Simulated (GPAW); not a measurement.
# 1T-NiI2 monolayer: work function by functional and basis, part 2 of 2

Aim: the work function of both faces of 1T-NiI2 monolayer, and its spread over functionals and bases. Where a layer proves gapped, the work function hangs on where the smearing puts the Fermi level, and the band edges take its place.

GPAW 26.7.0; GPAW, PAW setups; layer in a repeated cell with vacuum, relaxation of atoms and in-plane cell (the session's first sound run).

So far, upper work function (eV): step 3 (the slab's potential, PBE, GPAW) 5.08; step 4 (self-consistent run: xc = "RPBE") 4.99; step 5 (OptPBE vdW: xc = "optPBE-vdW", GPAW, PAW setups, GPAW) 5.32; step 6 (self-consistent run: xc = "vdW-DF2", GPAW, PAW setups, GPAW) 5.45.

## Step 7: Self-consistent run: xc = "LDA"

Level of this step: GPAW, PAW setups; slab in vacuum (GPAW).

The same geometry under LDA, to see how far the functional moves the levels against the vacuum.

The input, run.py:

```python
import json
import numpy as np
from ase import Atoms
from gpaw import GPAW, PW

slab = Atoms(
    ['I', 'Ni', 'I'],
    positions=[
        [1.98494, 1.14601, 8.00000],
        [0.00000, -0.00000, 9.51644],
        [-0.00000, 2.29201, 11.03289]],
    cell=[[3.96988, -0.0, 0.0], [-1.98494, 3.43802, 0.0], [0.0, 0.0, 19.0329]],
    pbc=[True, True, False],
    magmoms=[0.0, 2.0, 0.0])

slab.calc = GPAW(mode=PW(400), xc='LDA', kpts={'size': (9, 9, 1), 'gamma': True},
                 occupations={'name': 'fermi-dirac', 'width': 0.05}, nbands='160%',
                 convergence={'density': 1e-05}, maxiter=200,
                 poissonsolver={'dipolelayer': 'xy'},
                 symmetry={'tolerance': 1e-3}, txt='slab.txt')
result = {}
energy = slab.get_potential_energy()
fermi = slab.calc.get_fermi_level()
v = slab.calc.get_electrostatic_potential().mean((0, 1)) - fermi
n = slab.calc.get_pseudo_density().mean((0, 1))
L = slab.cell[2, 2]
z = np.arange(len(v)) * L / len(v)
low, high = slab.positions[:, 2].min(), slab.positions[:, 2].max()
below, above = np.interp([low - 5.8, high + 5.8], z, v)
slopes = [np.interp(x, z, np.gradient(v, z)) for x in (low - 5.8, high + 5.8)]
eps = np.array([[slab.calc.get_eigenvalues(k, s) for k in range(len(slab.calc.get_ibz_k_points()))]
                for s in range(slab.calc.get_number_of_spins())]) - fermi
top, bottom = eps[eps < 0].max(), eps[eps > 0].min()
dipole = slab.get_dipole_moment()[2]
print(f'energy {energy:.4f} eV, Fermi level {fermi:.4f} eV, dipole {dipole:.5f} e A')
print(f'potential 5.8 A off the faces, from the Fermi level: lower {below:.4f} eV, upper {above:.4f} eV')
print(f'slope of the potential there: lower {slopes[0]:.5f}, upper {slopes[1]:.5f} eV/A')
print(f'nearest levels on the mesh: {top:.4f} and {bottom:.4f} eV')
print('magnetic moment', round(slab.get_magnetic_moment(), 3))
result.update(energy=energy, fermi=fermi, dipole=dipole, below=below, above=above, slopes=slopes, edges=[top, bottom],
              z=z.tolist(), v=v.tolist(), n=n.tolist(), positions=slab.positions.tolist(),
              forces=slab.get_forces(apply_constraint=False).tolist(), moments=slab.get_magnetic_moments().tolist())
json.dump(result, open('result.json', 'w'))
```

The run is started by

```
OMP_NUM_THREADS=1 OPENBLAS_NUM_THREADS=1 python run.py
```

Output:

```text
energy -12.2476 eV, Fermi level -2.0389 eV, dipole 0.00001 e A
potential 5.8 A off the faces, from the Fermi level: lower 5.3314 eV, upper 5.3333 eV
slope of the potential there: lower -0.00005, upper 0.00005 eV/A
nearest levels on the mesh: -0.0169 and 0.1002 eV
magnetic moment 1.95
```

Wall time 47 s (1 thread of Arm Neoverse V2, shared host); peak memory 0.27 GiB.

This step gave:

```
dipole along the normal                    : 1.07e-5 e·Å
levels nearest the Fermi level on the mesh : -0.01693, 0.1002 eV from the Fermi level
upper work function                        : 5.333 eV
lower work function                        : 5.331 eV
site moments                               : 0.2032, 1.205, 0.2032 μB
sum of the site moments                    : 1.612 μB
```

Electrostatic potential energy of an electron (without an applied field's), less the Fermi level, planar mean against z:

| z (Å) | electrostatic potential energy of an electron (without an applied field's), less the Fermi level, planar mean (eV) |
| --- | --- |
| 0.0 | 5.33 |
| 0.5 | 5.33 |
| 1.0 | 5.33 |
| 1.5 | 5.33 |
| 2.0 | 5.33 |
| 2.5 | 5.33 |
| 3.0 | 5.33 |
| 3.5 | 5.33 |
| 4.0 | 5.33 |
| 4.5 | 5.33 |
| 5.0 | 5.32 |
| 5.5 | 5.29 |
| 6.0 | 5.17 |
| 6.5 | 4.61 |
| 7.0 | 2.28 |
| 7.5 | -5.96 |
| 8.0 | -15.9 |
| 8.5 | -7.14 |
| 9.0 | -2.64 |
| 9.5 | -5.48 |
| 10.0 | -2.79 |
| 10.5 | -6.45 |
| 11.0 | -16.0 |
| 11.5 | -6.82 |
| 12.0 | 1.97 |
| 12.5 | 4.54 |
| 13.0 | 5.15 |
| 13.5 | 5.29 |
| 14.0 | 5.32 |
| 14.5 | 5.33 |
| 15.0 | 5.33 |
| 15.5 | 5.33 |
| 16.0 | 5.33 |
| 16.5 | 5.33 |
| 17.0 | 5.33 |
| 17.5 | 5.33 |
| 18.0 | 5.33 |
| 18.5 | 5.33 |

The highest filled level lies 0.0169 eV under the Fermi level, so the ionisation energy from the upper face is 5.333 + 0.0169 = 5.350 eV, against 5.264 eV in the base run.

## Step 8: Self-consistent run: xc = "revPBE"

The same geometry under revPBE, to see how far the functional moves the levels against the vacuum.

Edit run.py of step 7 so:

```diff
@@ -15,3 +15,3 @@
 
-slab.calc = GPAW(mode=PW(400), xc='LDA', kpts={'size': (9, 9, 1), 'gamma': True},
+slab.calc = GPAW(mode=PW(400), xc='revPBE', kpts={'size': (9, 9, 1), 'gamma': True},
                  occupations={'name': 'fermi-dirac', 'width': 0.05}, nbands='160%',
```

Output:

```text
energy -9.7470 eV, Fermi level -1.6715 eV, dipole 0.00001 e A
potential 5.8 A off the faces, from the Fermi level: lower 4.9881 eV, upper 4.9899 eV
slope of the potential there: lower -0.00005, upper 0.00005 eV/A
nearest levels on the mesh: -0.2129 and 0.2796 eV
magnetic moment 1.999
```

Wall time 55 s (1 thread); peak memory 0.29 GiB.

Numbers from this step:

```yaml
dipole_along_the_normal: 7.38e-6 e·Å
levels_nearest_the_fermi_level_on_the_mesh: -0.2129, 0.2796 eV from the Fermi level
upper_work_function: 4.990 eV
lower_work_function: 4.988 eV
site_moments: 0.1972, 1.300, 0.1972 μB
upper_ionisation_energy: 5.203 eV
sum_of_the_site_moments: 1.694 μB
```

Table of electrostatic potential energy of an electron (without an applied field's), less the Fermi level, planar mean by z:

| z (Å) | electrostatic potential energy of an electron (without an applied field's), less the Fermi level, planar mean (eV) |
| --- | --- |
| 0.0 | 4.99 |
| 0.5 | 4.99 |
| 1.0 | 4.99 |
| 1.5 | 4.99 |
| 2.0 | 4.99 |
| 2.5 | 4.99 |
| 3.0 | 4.99 |
| 3.5 | 4.99 |
| 4.0 | 4.99 |
| 4.5 | 4.99 |
| 5.0 | 4.98 |
| 5.5 | 4.95 |
| 6.0 | 4.82 |
| 6.5 | 4.27 |
| 7.0 | 1.95 |
| 7.5 | -6.32 |
| 8.0 | -16.2 |
| 8.5 | -7.60 |
| 9.0 | -3.18 |
| 9.5 | -6.04 |
| 10.0 | -3.33 |
| 10.5 | -6.91 |
| 11.0 | -16.3 |
| 11.5 | -7.18 |
| 12.0 | 1.64 |
| 12.5 | 4.21 |
| 13.0 | 4.81 |
| 13.5 | 4.95 |
| 14.0 | 4.98 |
| 14.5 | 4.99 |
| 15.0 | 4.99 |
| 15.5 | 4.99 |
| 16.0 | 4.99 |
| 16.5 | 4.99 |
| 17.0 | 4.99 |
| 17.5 | 4.99 |
| 18.0 | 4.99 |
| 18.5 | 4.99 |

The highest filled level lies 0.213 eV under the Fermi level, so the ionisation energy from the upper face is 4.990 + 0.213 = 5.203 eV, against 5.264 eV in the base run.

## Step 9: Real-space grid: mode = "fd"

A real-space grid is a second complete basis, so it checks the plane-wave result.

Edit run.py of step 8 so:

```diff
@@ -3,3 +3,3 @@
 from ase import Atoms
-from gpaw import GPAW, PW
+from gpaw import GPAW
 
@@ -15,3 +15,3 @@
 
-slab.calc = GPAW(mode=PW(400), xc='revPBE', kpts={'size': (9, 9, 1), 'gamma': True},
+slab.calc = GPAW(mode='fd', h=0.18, xc='PBE', kpts={'size': (9, 9, 1), 'gamma': True},
                  occupations={'name': 'fermi-dirac', 'width': 0.05}, nbands='160%',
```

Output:

```text
energy -10.6306 eV, Fermi level -5.0832 eV, dipole -0.00016 e A
potential 5.8 A off the faces, from the Fermi level: lower 5.0823 eV, upper 5.0841 eV
slope of the potential there: lower -0.00001, upper 0.00001 eV/A
nearest levels on the mesh: -0.1805 and 0.2482 eV
magnetic moment 1.997
```

Elapsed: 3.1 min, on 1 thread; peak memory 0.76 GiB.

Numbers from this step:

| Item | Value |
| --- | --- |
| dipole along the normal | -1.63e-4 e·Å |
| levels nearest the Fermi level on the mesh | -0.1805, 0.2482 eV from the Fermi level |
| upper work function | 5.084 eV |
| lower work function | 5.082 eV |
| site moments | 0.1984, 1.287, 0.1984 μB |
| upper ionisation energy | 5.265 eV |
| sum of the site moments | 1.684 μB |

Table of electrostatic potential energy of an electron (without an applied field's), less the Fermi level, planar mean by z:

| z (Å) | electrostatic potential energy of an electron (without an applied field's), less the Fermi level, planar mean (eV) |
| --- | --- |
| 0.0 | 5.08 |
| 0.5 | 5.08 |
| 1.0 | 5.08 |
| 1.5 | 5.08 |
| 2.0 | 5.08 |
| 2.5 | 5.08 |
| 3.0 | 5.08 |
| 3.5 | 5.08 |
| 4.0 | 5.08 |
| 4.5 | 5.08 |
| 5.0 | 5.07 |
| 5.5 | 5.04 |
| 6.0 | 4.91 |
| 6.5 | 4.37 |
| 7.0 | 2.02 |
| 7.5 | -6.24 |
| 8.0 | -16.2 |
| 8.5 | -7.47 |
| 9.0 | -3.09 |
| 9.5 | -5.94 |
| 10.0 | -3.22 |
| 10.5 | -6.82 |
| 11.0 | -16.2 |
| 11.5 | -7.10 |
| 12.0 | 1.74 |
| 12.5 | 4.29 |
| 13.0 | 4.90 |
| 13.5 | 5.04 |
| 14.0 | 5.07 |
| 14.5 | 5.08 |
| 15.0 | 5.08 |
| 15.5 | 5.08 |
| 16.0 | 5.08 |
| 16.5 | 5.08 |
| 17.0 | 5.08 |
| 17.5 | 5.08 |
| 18.0 | 5.08 |
| 18.5 | 5.08 |

The highest filled level lies 0.180 eV under the Fermi level, so the ionisation energy from the upper face is 5.084 + 0.180 = 5.265 eV, against 5.264 eV in the base run.

## Step 10: Atomic orbitals: mode = "lcao"

Atom-centred orbitals end a few angstrom from the surface, which tests how much the density's tail matters.

Edit run.py of step 9 so:

```diff
@@ -15,4 +15,4 @@
 
-slab.calc = GPAW(mode='fd', h=0.18, xc='PBE', kpts={'size': (9, 9, 1), 'gamma': True},
-                 occupations={'name': 'fermi-dirac', 'width': 0.05}, nbands='160%',
+slab.calc = GPAW(mode='lcao', basis='dzp', h=0.18, xc='PBE', kpts={'size': (9, 9, 1), 'gamma': True},
+                 occupations={'name': 'fermi-dirac', 'width': 0.05}, nbands='120%',
                  convergence={'density': 1e-05}, maxiter=200,
```

Output:

```text
energy -9.2191 eV, Fermi level -4.7888 eV, dipole -0.00016 e A
potential 5.8 A off the faces, from the Fermi level: lower 4.7879 eV, upper 4.7897 eV
slope of the potential there: lower 0.00000, upper 0.00000 eV/A
nearest levels on the mesh: -0.2713 and 0.3433 eV
magnetic moment 2.0
```

It took 59 s on 1 thread; peak memory 0.34 GiB.

This step gave:

- dipole along the normal: -1.64e-4 e·Å
- levels nearest the Fermi level on the mesh: -0.2713, 0.3433 eV from the Fermi level
- upper work function: 4.790 eV
- lower work function: 4.788 eV
- site moments: 0.1723, 1.369, 0.1723 μB
- upper ionisation energy: 5.061 eV
- sum of the site moments: 1.714 μB

Electrostatic potential energy of an electron (without an applied field's), less the Fermi level, planar mean against z:

| z (Å) | electrostatic potential energy of an electron (without an applied field's), less the Fermi level, planar mean (eV) |
| --- | --- |
| 0 | 4.79 |
| 1 | 4.79 |
| 2 | 4.79 |
| 3 | 4.79 |
| 4 | 4.79 |
| 5 | 4.79 |
| 6 | 4.70 |
| 7 | 1.90 |
| 8 | -16.5 |
| 9 | -3.43 |
| 10 | -3.56 |
| 11 | -16.5 |
| 12 | 1.62 |
| 13 | 4.69 |
| 14 | 4.79 |
| 15 | 4.79 |
| 16 | 4.79 |
| 17 | 4.79 |
| 18 | 4.79 |

The highest filled level lies 0.271 eV under the Fermi level, so the ionisation energy from the upper face is 4.790 + 0.271 = 5.061 eV, against 5.264 eV in the base run.

## Step 11: All levels side by side

Times are for 1 thread of Arm Neoverse V2, shared host. Results by setting:

| no. | run | upper work function (eV) | time | memory (GiB) |
| --- | --- | --- | --- | --- |
| 1 | pw | 5.083 | 56 s | 0.28 |
| 2 | RPBE | 4.992 | 57 s | 0.28 |
| 3 | optPBE vdW | 5.321 | 67 s | 0.48 |
| 4 | vdW DF2 | 5.448 | 60 s | 0.48 |
| 5 | LDA | 5.333 | 47 s | 0.27 |
| 6 | revPBE | 4.990 | 55 s | 0.29 |
| 7 | fd | 5.084 | 3.1 min | 0.76 |
| 8 | lcao | 4.790 | 59 s | 0.34 |

## Step 12: Side by side

Results and costs are gathered.

This step: comparison of work functions, dipole and cost (GPAW 26.7.0).

Ladder, by row:

| step | code | work function, upper (eV) | work function, lower (eV) | dipole (e Å) | wall time (s) | peak memory (GiB) | threads |
| --- | --- | --- | --- | --- | --- | --- | --- |
| pw | GPAW | 5.083 | 5.081 | 7.91e-6 | 56.12 | 0.28 | 1 |
| RPBE | GPAW | 4.992 | 4.99 | 7.22e-6 | 56.66 | 0.28 | 1 |
| optPBE-vdW | GPAW | 5.321 | 5.319 | 7.59e-6 | 66.53 | 0.48 | 1 |
| vdW-DF2 | GPAW | 5.448 | 5.446 | 7.39e-6 | 59.92 | 0.48 | 1 |
| LDA | GPAW | 5.333 | 5.331 | 1.07e-5 | 46.84 | 0.27 | 1 |
| revPBE | GPAW | 4.99 | 4.988 | 7.38e-6 | 55.28 | 0.29 | 1 |
| fd | GPAW | 5.084 | 5.082 | -1.63e-4 | 183.5 | 0.76 | 1 |
| lcao | GPAW | 4.79 | 4.788 | -1.64e-4 | 58.85 | 0.34 | 1 |

## Step 13: A changed run

One more run, with changed settings.

This step: GPAW, PAW setups; slab in vacuum (GPAW 26.7.0).

Edit run.py of step 10 so:

```diff
@@ -3,3 +3,3 @@
 from ase import Atoms
-from gpaw import GPAW
+from gpaw import GPAW, PW
 
@@ -15,5 +15,5 @@
 
-slab.calc = GPAW(mode='lcao', basis='dzp', h=0.18, xc='PBE', kpts={'size': (9, 9, 1), 'gamma': True},
-                 occupations={'name': 'fermi-dirac', 'width': 0.05}, nbands='120%',
-                 convergence={'density': 1e-05}, maxiter=200,
+slab.calc = GPAW(mode=PW(140), xc='PBE', kpts={'size': (9, 9, 1), 'gamma': True},
+                 occupations={'name': 'fermi-dirac', 'width': 0.05}, nbands='160%',
+                 convergence={'density': 1e-05}, maxiter=100,
                  poissonsolver={'dipolelayer': 'xy'},
```

Output:

```text
energy 0.3966 eV, Fermi level -2.0906 eV, dipole 0.00001 e A
potential 5.8 A off the faces, from the Fermi level: lower 5.4615 eV, upper 5.4634 eV
slope of the potential there: lower -0.01240, upper 0.01240 eV/A
nearest levels on the mesh: -0.1198 and 0.1911 eV
magnetic moment 1.987
```

The job ended after 12 s (1 thread; peak memory 0.16 GiB).

The run finished. A setting was moved off its sound value on purpose, so it serves as a test and not as the result.

The fault put into the input: a cutoff far too low (ecut = 140).

Side by side:

| quantity | this run | sound run | difference |
| --- | --- | --- | --- |
| upper work function (eV) | 5.4634 | 5.0827 | 0.381 |
| lower work function (eV) | 5.4615 | 5.0808 | 0.381 |
| sum of the site moments (μB) | 1.6073 | 1.6839 | -0.0765 |

One result that differs is the lower work function, 5.46 eV against 5.08 eV.

## Step 14: Summary of results

```yaml
work_function_both_faces_fermi_level_placed_in_the_gap_by_the_smearing: 5.08 eV
ionisation_energy_from_the_upper_face_highest_filled_level_on_the_mesh: 5.26 eV
electron_affinity_from_the_upper_face_lowest_empty_kohn_sham_level_on_the_mesh: 4.83 eV
dipole_along_the_normal: 7.9e-6 e Å, near the numerical noise
```

With plane waves and PBE the ionisation energy from the upper face is 5.26 eV and the Kohn-Sham electron affinity 4.83 eV. The levels nearest the Fermi level on the mesh lie 0.430 eV apart, so the slab is gapped there: the smearing puts the Fermi level inside the gap, and from either face the ionisation energy is the work function plus 0.18 eV. Both are Kohn-Sham levels on the mesh, and semilocal gaps are too small, so the affinity tends to come out too large and the ionisation energy too small. Work functions of a gapped slab move with the place of the Fermi level in the gap; over the runs without a planted fault the highest filled level on the mesh lies 5.06 (lcao) to 5.58 eV (vdW-DF2) under the upper vacuum level. With elements this heavy, spin-orbit coupling can move band edges by tenths of an eV. One magnetic start was tried; another order may lie lower. The layer's cell and atoms come from the relaxation; spin-orbit coupling and temperature are left out.

[Logs are printed without paths, hosts, clocks, repeated set-up lines and the standing remarks that a program may print on its own settings, such as how far it seeks lower states.]

[Hosts, paths, dates, database ids (printed as entryN), source tags and the programs' standing remarks are cut or masked in the printed files.]
